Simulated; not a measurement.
# Ionisation potential and electron affinity of MoS2/WS2 (heterobilayer)

How far do hybrids and GW move each band edge of MoS2/WS2 (heterobilayer) on an absolute scale?

Calculated with an electronic-structure code; density functionals and G0W0, plane waves, PAW, Coulomb interaction cut off across the vacuum.

This is a report of a sequence of runs, with most program output left out.

**1. The structure**

The cell holds 6 atoms: 1 Mo, 4 S and 1 W. Its edges and angles: a = 3.119 Å, b = 3.119 Å, c = 41.100 Å, α = 90.0°, β = 90.0°, γ = 120.0°. Regions: layer 1 (MoS2), 3 atoms (1 Mo and 2 S); layer 2 (WS2), 3 atoms (1 W and 2 S). Vacuum lies along c.

As a file:

```cif
data_structure
_symmetry_space_group_name_H-M 'P 1'
_symmetry_Int_Tables_number 1
_cell_length_a 3.1191
_cell_length_b 3.1191
_cell_length_c 41.1000
_cell_angle_alpha 90.000
_cell_angle_beta 90.000
_cell_angle_gamma 120.000
_cell_volume 346.29
loop_
_atom_site_label
_atom_site_type_symbol
_atom_site_fract_x
_atom_site_fract_y
_atom_site_fract_z
_atom_site_occupancy
Mo1 Mo 0.33333 0.66667 0.42892 1
S2 S 0.66667 0.33333 0.46684 1
S3 S 0.66667 0.33333 0.39089 1
W4 W 0.66667 0.33333 0.57084 1
S5 S 0.00000 0.00000 0.60911 1
S6 S 0.00000 0.00000 0.53259 1
```

The structure was relaxed with PBEsol-D3(BJ). The runs that relaxed it are not among those shown. Spin-orbit coupling is left out unless a step names it. The default PAW set here is soft_1. Its files were made with PBE; for other functionals the partial waves and projectors stay those of PBE. The Coulomb interaction is cut off across the vacuum.

**2. PBEsol, 9×9×1 mesh**

The cheap functional maps the bands first; the places of the edges decide which points the dearer methods must see.

This step: DFT, PBEsol, plane waves, PAW.

input.yaml reads:

```yaml
crystal:
  lattice:
    - [3.1191152314, 0.0, 0.0]
    - [-1.5595576157, 2.7012330277, 0.0]
    - [0.0, 0.0, 41.1]
  atoms:
    - { symbol: Mo, position: [0.3333333333, 0.6666666667, 0.4289241179] }
    - { symbol: S, position: [0.6666666667, 0.3333333333, 0.4668383711] }
    - { symbol: S, position: [0.6666666667, 0.3333333333, 0.3908891087] }
    - { symbol: W, position: [0.6666666667, 0.3333333333, 0.5708371554] }
    - { symbol: S, position: [0.0, 0.0, 0.6091108913] }
    - { symbol: S, position: [0.0, 0.0, 0.5325929808] }
  periodic: [true, true, false]
kpoints:
  mp_grid: { grid: [9, 9, 1] }
  band_path:
    path:
      - [0, 0, 0]
      - [0.5, 0, 0]
      - [0.3333333333333, 0.3333333333333, 0]
      - [0, 0, 0]
    npoints: 10
hamiltonian:
  xc: pbesol
  pseudopotentials: { kind: paw, paw: { folder: "./paw" } }
scf:
  occupations: { method: fermi_dirac, width: 0.02 }
  n_extra_bands: 6
output:
  eigenvalues: true
  write_density: true
  write_potential: true
  elf: true
  volumetric_format: npy
```

On the command line:

```console
> dft run input.yaml --threads 3 --pin off --max-ram 92160MiB --backend cuda --events-out ev --progress --plain --runs-dir out --devices 1 --max-vram 13GiB
```

Elapsed: 14 s, on 1 × NVIDIA H100 80GB HBM3 (shared by 6 runs) with 3 threads of AMD EPYC 7R13 (Zen 3), shared host; peak memory 1 GiB.

This step gave:

- filled bands: 26
- gap: 1.106 eV
- valence top at: Γ
- conduction bottom at: k = (0.167, 0.167, 0.000)
- least direct gap: 1.813 eV
- cell height: 41.10 Å
- thickness between outer atoms: 8.969 Å
- ionisation potential (top face): 5.090 eV
- electron affinity (top face): 3.983 eV

The gap is indirect, with the least direct gap 0.71 eV higher.

The planar mean of the electrostatic potential energy oscillates, so the rows of the table below give means over windows of 1.93 Å about each position, cut where the curve ends. Its maxima inside the range that stand out by 2 % of the span (Å: eV): -3.9: -12.4, -2.0: -12.5, 0.0: -1.43, 2.0: -12.8, 3.9: -12.8. Its minima: -4.4: -14.8, -2.9: -24.3, -1.4: -14.8, 1.4: -15.0, 2.9: -21.0, 4.4: -14.9.

Planar mean of the electrostatic potential energy against height above the sheet's middle; means over each step:

```
height above the sheet's middle (Å)  planar mean of the electrostatic potential energy (eV)
                             -10.45                                                  0.0846
                              -8.52                                                  0.0839
                              -6.59                                                  -0.159
                              -4.66                                                   -10.5
                              -2.73                                                   -18.3
                              -0.80                                                   -8.36
                               1.13                                                   -10.6
                               3.06                                                   -17.1
                               4.99                                                   -8.67
                               6.92                                                  -0.171
                               8.85                                                 -0.0850
                              10.78                                                 -0.0847
```

**3. HSE06, 9×9×1 mesh**

HSE06 mixes in a quarter of exact exchange at short range. Exchange couples all pairs of k points, which makes a full band path dear, so levels are read on the mesh and at chosen points.

This step: DFT, HSE06, plane waves, PAW.

Changes to input.yaml since step 2:

```diff
@@ -17,12 +17,12 @@
     path:
-      - [0, 0, 0]
-      - [0.5, 0, 0]
-      - [0.3333333333333, 0.3333333333333, 0]
-      - [0, 0, 0]
-    npoints: 10
+      - [0.0, 0.0, 0.0]
+      - [0.5, 0.0, 0.0]
+      - [0.3333333333, 0.3333333333, 0.0]
+      - [0.1666666667, 0.1666666667, 0.0]
+    npoints: 1
 hamiltonian:
-  xc: pbesol
+  xc: hse06
   pseudopotentials: { kind: paw, paw: { folder: "./paw" } }
 scf:
-  occupations: { method: fermi_dirac, width: 0.02 }
+  occupations: { method: fixed }
   n_extra_bands: 6
@@ -30,5 +30 @@
   eigenvalues: true
-  write_density: true
-  write_potential: true
-  elf: true
-  volumetric_format: npy
```

It took 44 s on 1 × NVIDIA H100 80GB HBM3 (shared by 6 runs) with 3 threads; peak memory 1.9 GiB; 59 s of CPU time.

This step gave:

```
gap                             : 1.659 eV
valence top at                  : Γ
conduction bottom at            : K
least direct gap                : 2.263 eV
cell height                     : 41.10 Å
thickness between outer atoms   : 8.969 Å
ionisation potential (top face) : 5.473 eV
electron affinity (top face)    : 3.813 eV
exact-exchange fraction         : 0.25
```

The gap stands +0.55 eV against PBEsol, and the conduction bottom moves to (0.333, 0.333, 0.000).

**4. G0W0@PBEsol, 304 bands, 9×9×1 mesh**

Now the one-shot GW correction: screening in the RPA, then the self-energy of the levels asked for.

This step: G0W0 on PBEsol, plane waves, PAW.

Changes to input.yaml since step 3:

```diff
@@ -15,11 +15,4 @@
   mp_grid: { grid: [9, 9, 1] }
-  band_path:
-    path:
-      - [0.0, 0.0, 0.0]
-      - [0.5, 0.0, 0.0]
-      - [0.3333333333, 0.3333333333, 0.0]
-      - [0.1666666667, 0.1666666667, 0.0]
-    npoints: 1
 hamiltonian:
-  xc: hse06
+  xc: pbesol
   pseudopotentials: { kind: paw, paw: { folder: "./paw" } }
@@ -27,4 +20,7 @@
   occupations: { method: fixed }
-  n_extra_bands: 6
-output:
-  eigenvalues: true
+gw:
+  n_empty_bands: 278
+  ecut_chi: 50
+  qp_bands: [v2, c2]
+  qp_kpoints: band_edges
+  screening: { model: contour_deformation }
```

It took 62 s on 1 × NVIDIA H100 80GB HBM3 (shared by 6 runs) with 3 threads; peak memory 1.8 GiB.

Numbers from this step:

| Item | Value |
| --- | --- |
| bands summed | 304 |
| plane waves in the screening matrix | 269 |
| G0W0 gap on the mesh | 1.745 eV |
| k of the valence top | 0, 0, 0 |
| k of the conduction bottom | 0.1111, 0.2222, 0 |
| starting gap on the mesh | 1.181 eV |
| least direct G0W0 gap on the computed points | 2.499 eV |

The gap on the mesh goes from 1.18 eV to 1.74 eV, a correction of +0.56 eV. Between the two edge states, bare exchange in place of the xc potential would open the gap by 4.93 eV, and correlation takes back 4.38 eV. The start differs from the 1.11 eV found before because this mesh misses an edge.

**5. G0W0@PBEsol, 697 bands, 9×9×1 mesh**

Another rung: the empty bands reach about as high as the screening cutoff, so the two stay in balance.

Changes to input.yaml since step 4:

```diff
@@ -20,5 +20,6 @@
   occupations: { method: fixed }
+  convergence: { dr2_threshold: 1.0e-10 }
 gw:
-  n_empty_bands: 278
-  ecut_chi: 50
+  n_empty_bands: 671
+  ecut_chi: 90.0
   qp_bands: [v2, c2]
```

Run time: 2.4 min. Hardware: 1 × NVIDIA H100 80GB HBM3 (shared by 6 runs) with 3 threads; peak memory 3.2 GiB; 2.5 min of CPU time.

Numbers from this step:

```
bands summed                                 : 697
plane waves in the screening matrix          : 717
G0W0 gap on the mesh                         : 1.806 eV
k of the valence top                         : 0, 0, 0
k of the conduction bottom                   : 0.1111, 0.2222, 0
starting gap on the mesh                     : 1.181 eV
least direct G0W0 gap on the computed points : 2.485 eV
```

Against the run with 9×9×1 mesh, 278 empty bands, screening to 50 eV, the gap moves by +0.06 eV.

**6. Edges on one scale**

Energies in eV below the vacuum level of the top face. Times are wall times on 1 × NVIDIA H100 80GB HBM3 (shared by 6 runs) with 3 threads of AMD EPYC 7R13 (Zen 3), shared host. The host was busy with other work, so they are no guide to cost.

```
                 level   mesh  ionisation potential  electron affinity  difference     time
                PBEsol  9×9×1                  5.09               3.98        1.11     14 s
                 HSE06  9×9×1                  5.47               3.81        1.66     44 s
G0W0@PBEsol, 304 bands  9×9×1                  4.83               3.09        1.74     62 s
G0W0@PBEsol, 697 bands  9×9×1                  5.16               3.36        1.81  2.4 min
```

**7. What came out**

```json
{
 "PBEsol": "IP 5.09 eV, EA 3.98 eV",
 "HSE06": "IP 5.47 eV, EA 3.81 eV",
 "G0W0@PBEsol, 697 bands (short of the band limit)": "IP 5.16 eV, EA 3.36 eV",
 "estimated G0W0 limit": "IP 5.42 eV, EA 3.56 eV",
 "known limits": "not at the basis limit; coarse mesh for a sheet; no spin-orbit coupling"
}
```

**Reading.** From 304 to 697 bands the ionisation potential grows by +0.33 eV while the gap changes by +0.06 eV. A line in one over the bands estimates limits of 5.42 eV and 3.56 eV. The sheet has a dipole: the vacuum levels of its two faces differ (by 0.17 eV in one of the runs), so the bottom face's values shift. The 9×9×1 mesh misses a band edge: over a band path and the mesh of a run apart the PBEsol gap is 1.11 eV, so the G0W0 gap over the zone may lie about 0.07 eV below its value on the mesh. Absolute G0W0 levels, the valence edge above all, usually converge more slowly with bands than the gap, and all values hold for this one mesh. The mesh in the plane is coarse for a sheet; gap and any exciton binding can still move on denser ones. The many-body steps are scalar-relativistic: spin-orbit coupling is not in them.

[Paths, hosts, dates, memory and timing lines, banners, echoed tables and standing remarks are left out of the program output.]

[Logs are printed without paths, hosts, clocks, repeated set-up lines and the standing remarks that a program may print on its own settings, such as how far it seeks lower states.]

[Runs of the session that timed out or met a known fault of the program may be left out.]

[Cells called generated may have been cut or substituted from an entry of the Crystallography Open Database or the Materials Project.]

[Hosts, paths, dates, database ids (printed as entryN), source tags and the programs' standing remarks are cut or masked in the printed files.]
